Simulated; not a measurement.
# Quasi-harmonic thermodynamics of Rh (Rhodium, Fm-3m)

Wanted: α(T), C_P(T) and B(T) of Rhodium in the quasi-harmonic approximation.

Calculated with an electronic-structure code; DFT PBEsol, scalar-relativistic, plane waves, PAW.

The database entry behind the starting cell differs from later determinations by our own check (an axis about 0.2 % short against later determinations), so it need not match the best structure at ambient conditions.

## Step 1: Set-up

It takes space group Fm-3m (No. 225, cubic). The conventional cell has a = 3.796 Å, b = 3.796 Å, c = 3.796 Å, α = 90.00°, β = 90.00°, γ = 90.00°. Nearest to Rh lie 12 Rh at 2.68 Å.

## Step 2: Probe on a coarse mesh

A cheap single point shows whether the cell is a metal or an insulator and how far it is from rest; that sets the k-mesh and the occupations of what follows.

The input, input.yaml:

```yaml
crystal:
  lattice:
    - [0.0, 1.89785, 1.89785]
    - [1.89785, 0.0, 1.89785]
    - [1.89785, 1.89785, 0.0]
  atoms:
    - { symbol: Rh, position: [0.0, 0.0, 0.0] }
kpoints:
  mp_grid: { grid: [8, 8, 8] }
hamiltonian:
  xc: pbesol
scf:
  occupations: { method: gaussian, width: 0.1 }
  lower_state_search: "off"
output:
  forces: true
  stress: true
  eigenvalues: true
```

Run with:

```bash
$ dft run input.yaml --threads 4 --pin off --max-ram 16384MiB --backend cpu --events-out ev --progress --plain --runs-dir out
```

Numbers of over 12 decimals in the logs are rounded to 6 here.

Log:

```text
Engine: dft, aarch64-unknown-linux-gnu
Pseudopotentials: kind: paw
Pseudopotential: Rh, paw, valence charge 17, recommended cutoff 420 eV (normal), Rh.paw
Functional definition: PBEsol
  exchange = pbesol_x
  correlation = pbesol_c
Crystal: 1 atoms, lattice volume = 13.671 Å³
Basis set: ecut = 420 eV, 283 PW (Γ), exchange–correlation on 36×36×36 points (8 copies of the dense FFT grid, shifted against one another)
Bands: 13, of which v1, the nominal top of the filled ones, is band 9 counted from 1 (8 counted from 0)
Symmetry: 48 space group operations
Space group: Fm-3m (ITA 225), of the structure as read, at distance tolerance 2.4e-5 Å
k-points: 29 of 512
Non-local potential: Rh, projectors of the file, l = 0: 3, l = 1: 2, l = 2: 2, l = 3: 1
PAW form: soft (Blöchl's): semilocal exchange-correlation on the pseudo side does not see the compensation charge
PAW frozen core: Rh, regenerated for the run's functional, and the local potential with it (the file was generated under x = pbe(κ = 0.804, μ = 0.219515), c = pbe(β = 0.066725))
PAW one-centre angular grid: Rh, 590 points (default); XC on 64 Gauss nodes
Initial density: superposition of atomic densities (neutral atoms: chi_scale 0, normalization atom), corrected by the library's trained network
Initial wavefunctions: pseudopotential atomic-orbital guess
Functional: x = pbesol(κ = 0.804, μ = 0.123457), c = pbesol(β = 0.046)
SCF iter   1: F=—  HF=-6338.714618 eV  |F-HF|=—  |Δ(HF+E_count)|=         —  Δρ=8.70e-3  dr2=5.36e-3  ethr=1.77e-3  ⟨swp⟩=4.9  Hψ=2050  notcnv=0
preconditioner: auto → none  [metal: Δε(μ)=0.096 eV  Ē_g=14.052 eV  σ=0.100 eV  W_gap=0.48  n_scr=0 (ndim 8)  ℏωp=30.1 eV  f_vac=0.000  D(μ)=1.91/eV (n_scr^D=26)]
SCF iter   2: F=—  HF=-6338.713224 eV  |F-HF|=—  |Δ(HF+E_count)|=   1.39e-3  Δρ=3.45e-3  dr2=5.62e-4  ethr=3.15e-5  ⟨swp⟩=2.6  Hψ=821  notcnv=0
SCF iter   3: F=—  HF=-6338.713092 eV  |F-HF|=—  |Δ(HF+E_count)|=   1.32e-4  Δρ=1.78e-3  dr2=5.33e-5  ethr=3.31e-6  ⟨swp⟩=2.5  Hψ=555  notcnv=0
SCF iter   4: F=—  HF=-6338.713089 eV  |F-HF|=—  |Δ(HF+E_count)|=   2.60e-6  Δρ=1.11e-4  dr2=3.86e-7  ethr=3.14e-7  ⟨swp⟩=1.3  Hψ=441  notcnv=0
iter 5 did not close the SCF: its close was put off for the readings that it lacked (scf_convergence_deferred on its scf_iter line)
SCF iter   5: F=-6338.713089 eV  HF=-6338.713089 eV  |F-HF|=2.23e-9  |Δ(HF+E_count)|=   1.52e-7  Δρ=1.34e-5  dr2=8.02e-9  ethr=2.27e-9  ⟨swp⟩=2.2  Hψ=581  notcnv=0
SCF iter   6: F=-6338.713089 eV  HF=-6338.713089 eV  |F-HF|=1.64e-11  |Δ(HF+E_count)|=  9.25e-10  Δρ=2.07e-6  dr2=1.55e-10  ethr=4.72e-11  ⟨swp⟩=2.0  Hψ=1286  notcnv=0
SCF 1 converged in 6 iterations: F = -6338.713089 eV  dr2 = 1.55e-10
  greatest PAW one-centre occupation: 1.000 electrons in one spin orbital (limit 2), on the Rh atom at site 0 (counted from 0), in its partial waves of l = 0
SCF converged after 6 iterations
Free energy (F): -6338.713089 eV
Harris-Foulkes:  -6338.713089 eV  (|F-HF|=1.64e-11)
Internal energy: -6338.703308 eV  (E = F + TS)
E sigma→0 (E₀):  -6338.708199 eV
Entropy (-TS):   -0.009782 eV (-9.782 meV/atom)
Fermi energy:    22.445646 eV
--- Per-component energies (eV) ---
  E_band       = -84.662862
  E_kinetic    = 573.505856
  E_local      = -1557.255495  (includes V_loc(G=0)·N_el)
  E_nonlocal   = 356.515261
  E_hartree    = 546.183824
  E_xc         = -220.665109
  E_vxc        = -278.036211  (∫ρ·V_xc dr)
  E_paw        = -3523.908445  (= ΣΔE_a)
  E_vpaw       = -271.761208  (= ΣTr[D̂ρ^β])
  E_aug_tail   = 0.000800  (compensation charges beyond the density's cutoff)
  E_ewald      = -2513.356200
  E_core_change = 0.276200  (= ΣΔE_core)
  E_smearing   = -0.009782  (= −TS)
  E_closure    = -0.000000  (closes the sum)
  Σ components = -6338.713089   (vs F -6338.713089, Δ=0.00e0)
--- Forces (eV/Å), atoms counted from 1 ---
  atom   1  Rh     0.00000000     0.00000000     0.00000000
  max |Σ_I F_I| component: 5.75e-32 eV/Å
--- Stress (GPa, compression-positive) ---
       -2.671428      -0.000000      -0.000000
       -0.000000      -2.671428      -0.000000
       -0.000000       0.000000      -2.671428
  P = ⅓ Tr σ = -2.6714 GPa (-26.714 kbar)
--- Band table (eV; the first three rows and the last of 29) ---
  k-point 0: bands = [... 5 lower, 19.2978, 19.2978, 19.2978, 21.4418, 21.4418, 38.1225, 43.4894, 43.4894]
  k-point 1: bands = [... 5 lower, 19.0590, 19.5164, 19.5164, 21.3399, 21.3399, 38.9439, 41.0632, 44.3863]
  k-point 2: bands = [... 5 lower, 19.1485, 19.6696, 19.6696, 21.6010, 21.6010, 37.4161, 39.7371, 46.5478]
  k-point 28: bands = [... 5 lower, 18.5554, 18.5554, 21.2162, 23.4380, 32.0125, 32.0125, 33.6086, 35.0940]
```

Elapsed: 0.35 s, on 4 threads of Arm Neoverse V1, shared host; peak memory 0.26 GiB.

Numbers from this step:

| Item | Value |
| --- | --- |
| pressure | -2.671 GPa |
| volume per atom | 13.67 Å³/atom |
| gap on the k-mesh | 0 eV |

The start is under -2.7 GPa at this level and looks like a metal on this mesh.

## Step 3: Relaxation

Phonons are second derivatives about a minimum, so cell and atoms are relaxed first, inside the symmetry of the start.

input.yaml, the sections that differ from step 2:

```yaml
kpoints:
  mp_grid: { grid: [18, 18, 18] }
relax:
  adjacent_minimum: "off"
  f_tol: 0.005
  max_steps: 80
  cell: { stress_tol: 0.05 }
# crystal, hamiltonian, scf, output: as in step 2
```

Log:

```text
[...]
Crystal: 1 atoms, lattice volume = 13.671 Å³
Basis set: ecut = 420 eV, 283 PW (Γ), exchange–correlation on 36×36×36 points (8 copies of the dense FFT grid, shifted against one another)
Bands: 13, of which v1, the nominal top of the filled ones, is band 9 counted from 1 (8 counted from 0)
Symmetry: 48 space group operations
[...]
k-points: 195 of 5832
[...]
SCF iter   1: F=—  HF=-6338.750696 eV  |F-HF|=—  |Δ(HF+E_count)|=         —  Δρ=9.90e-3  dr2=1.10e-2  ethr=1.77e-3  ⟨swp⟩=4.9  Hψ=13968  notcnv=0
[...]
SCF iter   6: F=-6338.747256 eV  HF=-6338.747256 eV  |F-HF|=1.46e-10  |Δ(HF+E_count)|=  2.09e-10  Δρ=4.84e-6  dr2=5.49e-10  ethr=7.71e-11  ⟨swp⟩=2.7  Hψ=8698  notcnv=0
SCF 1 converged in 6 iterations: F = -6338.747256 eV  dr2 = 5.49e-10
[...]
relax step   1: F+E_penalty+E_count = -6338.74725639 eV  Δ(F+E_penalty+E_count) = +0.000e0 eV  max|allowed force component| = 0.000e0 eV/Å  Δτ_max = 0.0000 Å  P = -3.566 GPa  Ω = 13.671 Å³  (6 SCF iters, dr2 threshold 1.00e-7 eV, accepted)
Crystal: 1 atoms, lattice volume = 13.362 Å³
Basis set: ecut = 420 eV, 259 PW (Γ), exchange–correlation on 36×36×36 points (8 copies of the dense FFT grid, shifted against one another)
[...]
iter 1 solved again at ethr=3.90e-6 eV; its pass at ethr=3.10e-3 eV (dr2=6.64e-4 eV) is discarded
[...]
SCF iter   4: F=-6338.747978 eV  HF=-6338.747978 eV  |F-HF|=5.18e-8  |Δ(HF+E_count)|=   1.67e-6  Δρ=4.32e-5  dr2=5.60e-8  ethr=5.88e-10  ⟨swp⟩=3.5  Hψ=9377  notcnv=0
SCF 2 converged in 4 iterations: F = -6338.747978 eV  dr2 = 5.60e-8
relax step   2: F+E_penalty+E_count = -6338.74797766 eV  Δ(F+E_penalty+E_count) = -7.213e-4 eV  max|allowed force component| = 0.000e0 eV/Å  Δτ_max = 0.0000 Å  P = +3.167 GPa  Ω = 13.362 Å³  energy of the carried Pulay correction = +1.837e-4 eV  (4 SCF iters, dr2 threshold 1.00e-7 eV, accepted)
Crystal: 1 atoms, lattice volume = 13.506 Å³
[...]
SCF iter   4: F=-6338.749261 eV  HF=-6338.749261 eV  |F-HF|=9.65e-9  |Δ(HF+E_count)|=   2.79e-7  Δρ=1.88e-5  dr2=1.07e-8  ethr=5.88e-10  ⟨swp⟩=3.0  Hψ=9130  notcnv=0
SCF 3 converged in 4 iterations: F = -6338.749261 eV  dr2 = 1.07e-8
relax step   3: F+E_penalty+E_count = -6338.74926071 eV  Δ(F+E_penalty+E_count) = -1.283e-3 eV  max|allowed force component| = 0.000e0 eV/Å  Δτ_max = 0.0000 Å  P = -0.079 GPa  Ω = 13.506 Å³  energy of the carried Pulay correction = +9.783e-5 eV  (4 SCF iters, dr2 threshold 1.00e-7 eV, accepted)
[...]
relax step   4: F+E_penalty+E_count = -6338.74926371 eV  Δ(F+E_penalty+E_count) = -2.993e-6 eV  max|allowed force component| = 0.000e0 eV/Å  Δτ_max = 0.0000 Å  P = -0.002 GPa  Ω = 13.502 Å³  energy of the carried Pulay correction = +9.994e-5 eV  (2 SCF iters, dr2 threshold 1.57e-8 eV, accepted)
[...]
SCF iter   5: F=-6338.749167 eV  HF=-6338.749167 eV  |F-HF|=3.64e-12  |Δ(HF+E_count)|=  9.19e-11  Δρ=4.27e-7  dr2=2.65e-12  ethr=1.00e-12  ⟨swp⟩=4.0  Hψ=10249  notcnv=0
SCF 5 converged in 5 iterations: F = -6338.749167 eV  dr2 = 2.65e-12
relax step   5: F+E_penalty+E_count = -6338.74916711 eV  Δ(F+E_penalty+E_count) = +9.659e-5 eV  max|allowed force component| = 0.000e0 eV/Å  Δτ_max = 0.0000 Å  P = -0.001 GPa  Ω = 13.502 Å³  stress off target by 6.54e-4 GPa  SCF on the basis re-selected at this cell (its energy is not comparable with the rows above)  (5 SCF iters)
basis re-selected at this cell: Δ(F+E_penalty+E_count) = +9.659e-5 eV, ΔP = +0.001 GPa vs the last step (what re-selecting the basis moved, of the pressure what is left beyond the Pulay correction that the steps carried, after the strain that the cell walked since its last selection, with what the two solves' SCF thresholds leave and, on support functions, any second-order correction that the steps lacked; it is no measure of the basis error at this ecutwfc). This SCF's stress stands 6.54e-4 GPa from its target on what of the cell is left free (relax.cell.stress_tol is 5.00e-2 GPa) and its largest allowed force component is 0.00e0 eV/Å (relax.f_tol is 5.00e-3 eV/Å): [rest of the remark cut]
SCF converged after 5 iterations
Free energy (F): -6338.749167 eV
[...]
Internal energy: -6338.742575 eV  (E = F + TS)
E sigma→0 (E₀):  -6338.745871 eV
Entropy (-TS):   -0.006592 eV (-6.592 meV/atom)
Fermi energy:    22.775356 eV
[...]
--- Stress (GPa, compression-positive) ---
       -0.000654      -0.000000      -0.000000
       -0.000000      -0.000654       0.000000
       -0.000000      -0.000000      -0.000654
  P = ⅓ Tr σ = -0.0007 GPa (-0.007 kbar)
--- Band table (eV; the first three rows and the last of 195) ---
  k-point 0: bands = [... 5 lower, 19.5773, 19.5773, 19.5773, 21.7500, 21.7500, 38.4790, 43.9014, 43.9014]
  k-point 1: bands = [... 5 lower, 19.5197, 19.6279, 19.6279, 21.7212, 21.7212, 38.6648, 43.2446, 44.0857]
  k-point 2: bands = [... 5 lower, 19.3755, 19.7602, 19.7602, 21.6589, 21.6589, 39.1653, 41.8556, 44.6270]
  k-point 194: bands = [... 5 lower, 18.3784, 19.3257, 21.5917, 23.7941, 31.6916, 33.1802, 34.1040, 35.5675]
--- Relaxed structure (4 steps of the walk, 4 accepted, 1 SCFs on fresh bases) ---
  F+E_penalty+E_count = -6338.74916711 eV   max|allowed force component| = 0.000e0 eV/Å   (the final SCF, on the basis selected at the relaxed cell)
  cell:  # Å, volume = 13.5023 Å³
    - [0, 1.889990, 1.889990]
    - [1.889990, 0, 1.889990]
    - [1.889990, 1.889990, 0]
  atoms:
    - { symbol: Rh, position: [0.0, 0.0, 0.0] }
```

Wall time 3.4 s (4 threads); peak memory 0.32 GiB; 12 s of CPU time.

Step by step:

```csv
step,energy less that of the first step (eV),largest force component (eV/Å),pressure (GPa),volume (Å³)
1,0.0000,0.0000,-3.57,13.67
2,-0.0007,0.0000,3.17,13.36
3,-0.0020,0.0000,-0.08,13.51
4,-0.0020,0.0000,0.00,13.50
5*,-0.0019,0.0000,0.00,13.50
```

Relaxation steps marked * repeat the geometry before them on a plane-wave basis chosen anew for their cell, so energy and pressure can jump there.

```csv
"conventional cell, symmetrised",before,after,change
a (Å),3.796,3.780,-0.4 %
b (Å),3.796,3.780,-0.4 %
c (Å),3.796,3.780,-0.4 %
volume (Å³/atom),13.67,13.50,-1.2 %
```

The relaxed structure:

```xyz
1
Lattice="0.0000 1.8900 1.8900 1.8900 0.0000 1.8900 1.8900 1.8900 0.0000" Properties=species:S:1:pos:R:3 pbc="T T T"
Rh    0.0000    0.0000    0.0000
```

Numbers from this step:

```
pressure        : -6.54e-4 GPa
volume per atom : 13.50 Å³/atom
```

The relaxation ends with a pressure of 0.00 GPa.

## Step 4: Tight relaxation

The thresholds are tightened for a last relaxation ahead of the phonons, and where mesh or smearing change with them the cell follows.

The input, input.yaml:

```yaml
crystal:
  lattice:
    - [0.0, 1.8899900467, 1.8899900467]
    - [1.8899900467, 0.0, 1.8899900467]
    - [1.8899900467, 1.8899900467, 0.0]
  atoms:
    - { symbol: Rh, position: [0.0, 0.0, 0.0] }
kpoints:
  mp_grid: { grid: [20, 20, 20] }
hamiltonian:
  xc: pbesol
scf:
  occupations: { method: methfessel_paxton, width: 0.2 }
  lower_state_search: "off"
output:
  forces: true
  stress: true
  eigenvalues: true
relax:
  adjacent_minimum: "off"
  f_tol: 0.001
  max_steps: 60
  cell: { stress_tol: 0.01 }
```

Log:

```text
[...]
Crystal: 1 atoms, lattice volume = 13.502 Å³
Basis set: ecut = 420 eV, 259 PW (Γ), exchange–correlation on 36×36×36 points (8 copies of the dense FFT grid, shifted against one another)
Bands: 13, of which v1, the nominal top of the filled ones, is band 9 counted from 1 (8 counted from 0)
Symmetry: 48 space group operations
[...]
k-points: 256 of 8000
[...]
k-point 2: bands = [... 5 lower, 19.4180, 19.7399, 19.7399, 21.6840, 21.6840, 39.0550, 42.1679, 44.5035]
  k-point 255: bands = [... 5 lower, 18.8388, 18.8388, 21.5313, 23.8075, 32.4716, 32.4716, 34.0923, 35.5703]
--- Relaxed structure (3 steps of the walk, 3 accepted, 1 SCFs on fresh bases) ---
[...]
cell:  # Å, volume = 13.4982 Å³
    - [0, 1.889798, 1.889798]
    - [1.889798, 0, 1.889798]
    - [1.889798, 1.889798, 0]
  atoms:
    - { symbol: Rh, position: [0.0, 0.0, 0.0] }
[key lines of the parts left out:]
SCF converged after 4 iterations
Free energy (F): -6338.746278 eV
Fermi energy:    22.779385 eV
P = ⅓ Tr σ = 0.0001 GPa (0.001 kbar)
```

The job ended after 3.4 s (4 threads; peak memory 0.34 GiB).

Little changed from the start: no atom moved by 0.005 Å and no cell edge by 0.1 %.

This step gave:

* pressure: 8.61e-5 GPa

The residual pressure is 8.6e-5 GPa, small enough for phonons.

(Part 1 of 4 ends here.)

[Logs are printed without paths, hosts, clocks, repeated set-up lines and the standing remarks that a program may print on its own settings, such as how far it seeks lower states.]

[Hosts, paths, dates, database ids (printed as entryN), source tags and the programs' standing remarks are cut or masked in the printed files.]

[A step with changed settings may run another functional than the one named; its input shows which.]
